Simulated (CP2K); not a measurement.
# Core excitations of pyridine

Where do the core excitations of pyridine lie (C K edge), and which settings decide that?

Program: CP2K 2026.2. Level of theory: linear-response TDDFT with core-valence separation, all-electron GAPW. Results are calculated unless marked as measured.

## 1. Set-up

Bond lengths: C1–C2 1.391 Å, C2–C3 1.386 Å, C3–N4 1.351 Å, N4–C5 1.351 Å, C1–C6 1.391 Å, C5–C6 1.386 Å, C1–H7 1.086 Å, C2–H8 1.084 Å, C3–H9 1.086 Å, C5–H10 1.086 Å, C6–H11 1.084 Å. Angles: C1–C2–C3 118.2°, C1–C2–H8 121.1°, C3–C2–H8 120.7°, C2–C1–C6 119.3°, C2–C1–H7 120.3°, C6–C1–H7 120.3°, C2–C3–N4 123.8°, C2–C3–H9 121.0°, N4–C3–H9 115.2°, C3–N4–C5 116.6°, N4–C5–C6 123.8°, N4–C5–H10 115.2°, C6–C5–H10 121.0°, C1–C6–C5 118.2°.

## 2. Relaxing the start structure

The start structure is a rough guess, built from the bonding pattern.

Input file run.inp:

```
&GLOBAL
  PROJECT mol
  RUN_TYPE GEO_OPT
  PRINT_LEVEL LOW
  PREFERRED_DIAG_LIBRARY SCALAPACK
&END GLOBAL
&MOTION
  &GEO_OPT
    OPTIMIZER BFGS
    MAX_ITER 60
    MAX_FORCE 6.0E-4
    MAX_DR 6.0E-3
    RMS_DR 3.0E-3
  &END GEO_OPT
&END MOTION
&FORCE_EVAL
  &DFT
    BASIS_SET_FILE_NAME BASIS_MOLOPT_UZH
    POTENTIAL_FILE_NAME POTENTIAL_UZH
    CHARGE 0
    &MGRID
      CUTOFF 320
      REL_CUTOFF 40
    &END MGRID
    &SCF
      EPS_SCF 1.0E-6
      MAX_SCF 60
    &END SCF
    &XC
      &XC_FUNCTIONAL PBE
      &END XC_FUNCTIONAL
    &END XC
  &END DFT
  &SUBSYS
    &CELL
      ABC 12 12 12
      PERIODIC XYZ
    &END CELL
    &TOPOLOGY
      &CENTER_COORDINATES
      &END CENTER_COORDINATES
    &END TOPOLOGY
    &COORD
      C    -0.389900    1.117600    0.020600
      C    -1.280700    0.066000   -0.167600
      C    -0.776900   -1.224900   -0.184300
      N     0.531400   -1.523000   -0.028100
      C     1.372200   -0.481300    0.152800
      C     0.963700    0.842600    0.184400
      H    -0.747600    2.143000    0.039600
      H    -2.341500    0.247000   -0.298200
      H    -1.431900   -2.079300   -0.328000
      H     2.418100   -0.747300    0.275800
      H     1.683300    1.639500    0.333000
    &END COORD
    &KIND C
      BASIS_SET TZV2P-MOLOPT-PBE-GTH-q4
      POTENTIAL GTH-PBE-q4
    &END KIND
    &KIND N
      BASIS_SET TZV2P-MOLOPT-PBE-GTH-q5
      POTENTIAL GTH-PBE-q5
    &END KIND
    &KIND H
      BASIS_SET TZV2P-MOLOPT-PBE-GTH-q1
      POTENTIAL GTH-PBE-q1
    &END KIND
  &END SUBSYS
&END FORCE_EVAL
```

Started as:

```
OMP_NUM_THREADS=4 cp2k.psmp -i run.inp -o run.out
```

Numbers of over 12 decimals in the logs are rounded to 6 here.

Log:

```text
 [... set-up and first SCF ...]
    16 DIIS/Diag.  0.17E-06    0.8     0.00000025       -41.3395705437 -1.18E-11
  *** SCF run converged in    16 steps ***
  Electronic density on regular grids:        -29.9999999999        0.0000000001
  Core density on regular grids:               29.9999999978       -0.0000000022
  Total charge density on r-space grids:       -0.0000000021
  Total charge density g-space grids:          -0.0000000021
  Overlap energy of the core charge distribution:               2.98383e-06
[...]
Total charge density on r-space grids:       -0.0000000020
  Total charge density g-space grids:          -0.0000000020
  Overlap energy of the core charge distribution:               2.54817e-06
  Self energy of the core charge distribution:                -98.537611
  Core Hamiltonian energy:                                     30.538114
  Hartree energy:                                              39.630536
  Exchange-correlation energy:                                -12.971116
  Total energy:                                               -41.340074
 ENERGY| Total FORCE_EVAL ( QS ) energy [hartree]            -41.340074
```

The job ended after 61 s (4 threads of Arm Neoverse V1, shared host; peak memory 1.1 GiB; 2.6 min of CPU time).

The optimisation converged. Bond lengths (Å): C1–C2 1.396, C1–C6 1.396, C2–C3 1.398, C3–N4 1.345, N4–C5 1.345, C5–C6 1.398, C–H 1.090 to 1.093.

## 3. C K edge, PBEh(45%), aug-cc-pVDZ

One atom of each bonding pattern is excited: C1 (bonded to 2 C and H), C2 (bonded to 2 C and H), counted 2 times and C3 (bonded to C, N and H), counted 2 times.

Input file run.inp:

```
&GLOBAL
  PROJECT mol
  RUN_TYPE ENERGY
  PRINT_LEVEL LOW
  PREFERRED_DIAG_LIBRARY SCALAPACK
&END GLOBAL
&FORCE_EVAL
  &DFT
    BASIS_SET_FILE_NAME EMSL_BASIS_SETS
    POTENTIAL_FILE_NAME POTENTIAL
    AUTO_BASIS RI_XAS MEDIUM
    CHARGE 0
    &MGRID
      CUTOFF 300
      REL_CUTOFF 50
      NGRIDS 5
    &END MGRID
    &QS
      METHOD GAPW
    &END QS
    &POISSON
      PERIODIC NONE
      PSOLVER WAVELET
    &END POISSON
    &SCF
      SCF_GUESS ATOMIC
      EPS_SCF 1.0E-07
      MAX_SCF 60
    &END SCF
    &XC
      &XC_FUNCTIONAL
        &HYB_GGA_XC_PBEH
          _BETA 0.45
        &END HYB_GGA_XC_PBEH
      &END XC_FUNCTIONAL
      &HF
        FRACTION 0.45
        &MEMORY
          MAX_MEMORY 6000
        &END MEMORY
      &END HF
    &END XC
    &XAS_TDP
      &DONOR_STATES
        DEFINE_EXCITED BY_INDEX
        ATOM_LIST 1 2 3
        STATE_TYPES 1s 1s 1s
        N_SEARCH 6
        LOCALIZE
      &END DONOR_STATES
      TAMM_DANCOFF T
      N_EXCITED 30
      GRID C 150 200
      &KERNEL
        RI_REGION 3
        &XC_FUNCTIONAL
          &HYB_GGA_XC_PBEH
            _BETA 0.45
          &END HYB_GGA_XC_PBEH
        &END XC_FUNCTIONAL
        &EXACT_EXCHANGE
          FRACTION 0.45
        &END EXACT_EXCHANGE
      &END KERNEL
    &END XAS_TDP
    &LOCALIZE
    &END LOCALIZE
  &END DFT
  &SUBSYS
    &CELL
      ABC 13 13 13
      PERIODIC NONE
    &END CELL
    &TOPOLOGY
      &CENTER_COORDINATES
      &END CENTER_COORDINATES
    &END TOPOLOGY
    &COORD
      C    -0.393634    1.131456    0.021963
      C    -1.280403    0.069620   -0.165841
      C    -0.771715   -1.232532   -0.185889
      N     0.531792   -1.526382   -0.033727
      C     1.371873   -0.491589    0.149846
      C     0.962711    0.844851    0.185702
      H    -0.752874    2.160353    0.041619
      H    -2.348457    0.241681   -0.297048
      H    -1.439222   -2.086141   -0.329720
      H     2.426428   -0.750235    0.276346
      H     1.693501    1.638918    0.336750
    &END COORD
    &KIND C
      BASIS_SET aug-cc-pVDZ
      POTENTIAL ALL
    &END KIND
    &KIND N
      BASIS_SET aug-cc-pVDZ
      POTENTIAL ALL
    &END KIND
    &KIND H
      BASIS_SET aug-cc-pVDZ
      POTENTIAL ALL
    &END KIND
  &END SUBSYS
&END FORCE_EVAL
```

Log:

```text
[banner, memory and clock lines left out]
 [... set-up lines ...]
 [... banner ...]
 TOTAL NUMBERS AND MAXIMUM NUMBERS
  Total number of            - Atomic kinds:                                   3
                             - Atoms:                                         11
                             - Shell sets:                                    73
                             - Shells:                                        79
                             - Primitive Cartesian functions:                137
                             - Cartesian basis functions:                    195
                             - Spherical basis functions:                    183
  Maximum angular momentum of the orbital basis functions:                     2
 SCF PARAMETERS         Density guess:                                    ATOMIC
                        max_scf:                                              60
                        max_scf_history:                                       0
                        max_diis:                                              4
                        eps_scf:                                        1.00E-07
                        eps_scf_history:                                0.00E+00
                        eps_diis:                                       1.00E-01
                        eps_eigval:                                     1.00E-05
                        level_shift [a.u.]:                             0.000000
                        Mixing method:                           DIRECT_P_MIXING
                        No outer SCF
 Extrapolation method: initial_guess
 Number of electrons:                                                         42
 Number of occupied orbitals:                                                 21
 Number of molecular orbitals:                                                21
 Number of orbital functions:                                                183
 Number of independent orbital functions:                                    183
 SCF WAVEFUNCTION OPTIMIZATION
  Step     Update method      Time    Convergence         Total energy    Change
     1 P_Mix/Diag. 0.40E+00    8.6     1.26892652      -249.8799438905 -2.50E+02
     2 P_Mix/Diag. 0.40E+00    1.9     0.73696568      -248.9198859075  9.60E-01
     3 P_Mix/Diag. 0.40E+00    1.9     0.44156957      -248.4830921144  4.37E-01
     4 P_Mix/Diag. 0.40E+00    1.9     0.26418143      -248.2740256645  2.09E-01
     5 P_Mix/Diag. 0.40E+00    2.0     0.15743732      -248.1682909881  1.06E-01
     6 P_Mix/Diag. 0.40E+00    2.0     0.09858200      -248.1121602965  5.61E-02
     7 DIIS/Diag.  0.26E-02    2.0     0.08478431      -248.0812002455  3.10E-02
     8 DIIS/Diag.  0.29E-03    2.0     0.00058188      -248.0388345807  4.24E-02
     9 DIIS/Diag.  0.11E-03    2.0     0.00046280      -248.0388348525 -2.72E-07
    10 DIIS/Diag.  0.76E-04    2.0     0.00040636      -248.0388348633 -1.08E-08
    11 DIIS/Diag.  0.24E-04    2.0     0.00007207      -248.0388348801 -1.69E-08
    12 DIIS/Diag.  0.45E-05    2.0     0.00000435      -248.0388348811 -9.50E-10
    13 DIIS/Diag.  0.32E-05    2.0     0.00000418      -248.0388348811 -3.35E-11
    14 DIIS/Diag.  0.11E-05    1.9     0.00000077      -248.0388348811 -7.62E-12
    15 DIIS/Diag.  0.73E-06    2.0     0.00000053      -248.0388348811 -1.08E-12
    16 DIIS/Diag.  0.97E-07    2.0     0.00000022      -248.0388348811 -1.99E-13
    17 DIIS/Diag.  0.54E-07    2.0     0.00000005      -248.0388348811 -1.99E-13
  *** SCF run converged in    17 steps ***
  Electronic density on regular grids:        -30.8078724442       11.1921275558
  Core density on regular grids:               42.0000000000       -0.0000000000
  Hard and soft densities (Lebedev):         -230.8239911561     -219.6318632464
  Total Rho_soft + Rho1_hard - Rho1_soft      -42.0000003539
  Total charge density (r-space):              -0.0000003539
  Total Rho_soft + Rho0_soft (g-space):        -0.0000004136
  Overlap energy of the core charge distribution:               9.68737e-06
  Self energy of the core charge distribution:               -200.415680
  Core Hamiltonian energy:                                    -41.801271
  Hartree energy:                                              78.932846
  Exchange-correlation energy:                                 -7.966243
  Hartree-Fock Exchange energy:                               -15.414039
  GAPW| Exc from hard and soft atomic rho1:                   -12.201801
  GAPW| local Eh = 1 center integrals:                        -49.172657
  Total energy:                                              -248.038835
  !===========================================================================!
  !                              XAS TDP                                      !
  !    Starting TDDFPT driven X-rays absorption spectroscopy calculations     !
  !===========================================================================!
  # Create and initialize the XAS_TDP environment
 LOCALIZE| The spread relative to a set of orbitals is computed
 LOCALIZE| Orbitals to be localized: Those with index between          1 and        6
 LOCALIZE| Spread defined by the Berry phase operator
 LOCALIZE| Optimal unitary transformation generated by Jacobi algorithm
  XAS_TDP| Reference calculation: Restricted Closed-Shell Kohn-Sham
  XAS_TDP| Tamm-Dancoff Approximation (TDA): On
  XAS_TDP| Transition Dipole Representation: VELOCITY
  XAS_TDP| EPS_PGF_XAS: 1.0E-05 (= EPS_PGF_ORB)
  XAS_TDP| EPS_FILTER: 1.0E-10
  XAS_TDP| Radial Grid(s) Info: Kind,  na,  nr
                                   C, 150, 200
  XAS_TDP| RI Region's Radius:  3.00 Ang
  XAS_TDP| XC Kernel Functional(s) used for the kernel:
 [... set-up lines ...]
  XAS_TDP| Exact Exchange Kernel: Yes
  EXACT_EXCHANGE| Scale: 0.450
  EXACT_EXCHANGE| Potential : Coulomb
  EXACT_EXCHANGE| EPS_SCREENING: 1.0E-08
  XAS_TDP| Overlap matrix occupation:  1.00
  # Localizing core orbitals for better identification
    Spread Functional     sum_in -w_i ln(|z_in|^2)    sum_in w_i(1-|z_in|^2)
                          sum_in w_i(1-|z_in|^2)/n
    Initial Spread (Berry) :                 5.3039269264        5.1483583482
                                             0.8580597247
    Localization by iterative Jacobi rotation
    Localization  for spin   1 converged in      3 iterations
    Spread Functional     sum_in -w_i ln(|z_in|^2)    sum_in w_i(1-|z_in|^2)
                          sum_in w_i(1-|z_in|^2)/n
    Total Spread (Berry) :                   0.5630730781        0.5624904718
                                             0.0937484120
  # Diagonalize localized MOs wrt the KS matrix in the subspace of each excited
    atom for better donor state identification.
  # Assign the relevant subset of the    6  lowest energy MOs to excited atoms
                    Associated    Associated        Distance to   MO spread (Ang^2)
  Spin  MO index    atom index     atom kind    MO center (Ang)   -w_i ln(|z_ij|^2)
     1         3             3             C          6.010E-05           2.756E-02
     1         4             1             C          3.010E-06           2.757E-02
     1         6             2             C          7.801E-06           2.757E-02
  # Integrating the xc kernel on the atomic grids ...
      Excited atom, natoms in RI_REGION:
                 1                    9
                 2                    9
                 3                    8
  # Computing the RI 3-center Coulomb integrals ...
  # Computing the RI 3-center Exchange integrals for batch    1(/   2) of 2 atoms of kind: C
  # Start of calculations for donor state of type 1s for atom   2 of kind C
    The following localized MO(s) have been associated with the donor state(s)
    based on the overlap with the components of a minimal STO basis:
                                             Spin   MO index     overlap(sum)
                                                1          6          0.98052
    The next best overlap for spin 1 is 0.00000 for MO with index    1
    Mulliken population analysis retricted to the associated MO(s) yields:
                                                  Spin  MO index     charge
                                                     1         6      0.979
    Calculations done:
    First singlet XAS excitation energy (eV):                281.428325
  # Start of calculations for donor state of type 1s for atom   3 of kind C
    The following localized MO(s) have been associated with the donor state(s)
    based on the overlap with the components of a minimal STO basis:
                                             Spin   MO index     overlap(sum)
                                                1          3          0.98550
    The next best overlap for spin 1 is 0.00000 for MO with index    1
    Mulliken population analysis retricted to the associated MO(s) yields:
                                                  Spin  MO index     charge
                                                     1         3      0.985
    Calculations done:
    First singlet XAS excitation energy (eV):                281.693254
  # Computing the RI 3-center Exchange integrals for batch    2(/   2) of 1 atoms of kind: C
  # Start of calculations for donor state of type 1s for atom   1 of kind C
    The following localized MO(s) have been associated with the donor state(s)
    based on the overlap with the components of a minimal STO basis:
                                             Spin   MO index     overlap(sum)
                                                1          4          0.97956
    The next best overlap for spin 1 is 0.00000 for MO with index    1
    Mulliken population analysis retricted to the associated MO(s) yields:
                                                  Spin  MO index     charge
                                                     1         4      0.978
    Calculations done:
    First singlet XAS excitation energy (eV):                281.200745
  !===========================================================================!
  !     End of TDDFPT driven X-rays absorption spectroscopy calculations      !
  !===========================================================================!
 ENERGY| Total FORCE_EVAL ( QS ) energy [hartree]           -248.038835
```

Run time: 51 s. Hardware: 4 threads; peak memory 2.1 GiB; 2.4 min of CPU time.

183 basis functions. The leading line of an atom is its first one with 35 % of the strongest within 2.5 eV of its lowest line over the strength cut. The first lines with a strength over 0.0015, states within 0.01 eV together:

```csv
atom,energy (eV),states,"strength, one atom"
C1 (bonded to 2 C and H),281.20,1,0.0547
,284.58,1,0.0114
,285.87,1,0.0032
,286.39,1,0.0031
,286.45,1,0.0023
,287.37,1,0.0057
,287.46,1,0.0048
"C2 (bonded to 2 C and H), 2 alike",281.43,1,0.0505
,284.31,1,0.0113
,285.40,1,0.0018
,286.04,1,0.0044
,286.10,1,0.0030
,287.08,1,0.0060
,287.26,1,0.0020
"C3 (bonded to C, N and H), 2 alike",281.69,1,0.0561
,285.20,1,0.0106
,286.09,1,0.0034
,286.82,1,0.0019
,286.85,1,0.0027
,287.95,1,0.0032
,287.97,1,0.0084
```

On this uncorrected scale the thresholds (GW2X ionisation energy less its shift, from the run below) lie at C1 286.7, C2 286.4 and C3 287.1 eV; lines above them are discretised continuum.

Broadened with Gaussians of full width 0.5 eV, alike atoms added (oscillator strength per eV; rows of zeros left out):

```csv
E (eV),sum,C1,C2,C3
280.75,0.012,0.011,0.001,0.000
281.00,0.092,0.066,0.025,0.001
281.25,0.258,0.100,0.134,0.024
281.50,0.357,0.038,0.179,0.139
281.75,0.267,0.004,0.060,0.203
282.00,0.079,0.000,0.005,0.074
282.25,0.007,0.000,0.000,0.007
282.50,0.001,0.000,0.000,0.000
282.75,0.002,0.000,0.002,0.000
283.00,0.002,0.000,0.002,0.000
283.25,0.001,0.000,0.001,0.000
283.50,0.002,0.000,0.000,0.002
283.75,0.005,0.000,0.001,0.003
284.00,0.016,0.001,0.014,0.001
284.25,0.048,0.007,0.041,0.000
284.50,0.049,0.020,0.029,0.000
284.75,0.025,0.015,0.005,0.004
285.00,0.030,0.003,0.001,0.025
285.25,0.045,0.000,0.006,0.039
285.50,0.027,0.001,0.010,0.015
285.75,0.025,0.005,0.015,0.005
286.00,0.046,0.007,0.028,0.012
286.25,0.040,0.009,0.020,0.010
286.50,0.025,0.011,0.006,0.008
286.75,0.033,0.005,0.008,0.020
287.00,0.050,0.004,0.026,0.020
287.25,0.052,0.015,0.030,0.008
287.50,0.046,0.019,0.021,0.006
287.75,0.064,0.009,0.026,0.028
288.00,0.080,0.005,0.024,0.051
288.25,0.066,0.006,0.017,0.043
288.50,0.061,0.012,0.017,0.033
288.75,0.060,0.021,0.019,0.021
289.00,0.049,0.017,0.017,0.015
289.25,0.042,0.007,0.025,0.011
289.50,0.045,0.002,0.035,0.009
289.75,0.050,0.005,0.034,0.011
290.00,0.069,0.017,0.029,0.023
290.25,0.090,0.042,0.018,0.030
290.50,0.102,0.044,0.014,0.044
290.75,0.084,0.016,0.022,0.046
291.00,0.081,0.007,0.046,0.028
```

(Part 1 of 3 ends here.)

[Banner, clock and machine lines of the logs are left out without a mark of their own.]

[Logs are printed without paths, hosts, clocks, repeated set-up lines and the standing remarks that a program may print on its own settings, such as how far it seeks lower states.]

[Hosts, paths, dates, database ids (printed as entryN), source tags and the programs' standing remarks are cut or masked in the printed files.]
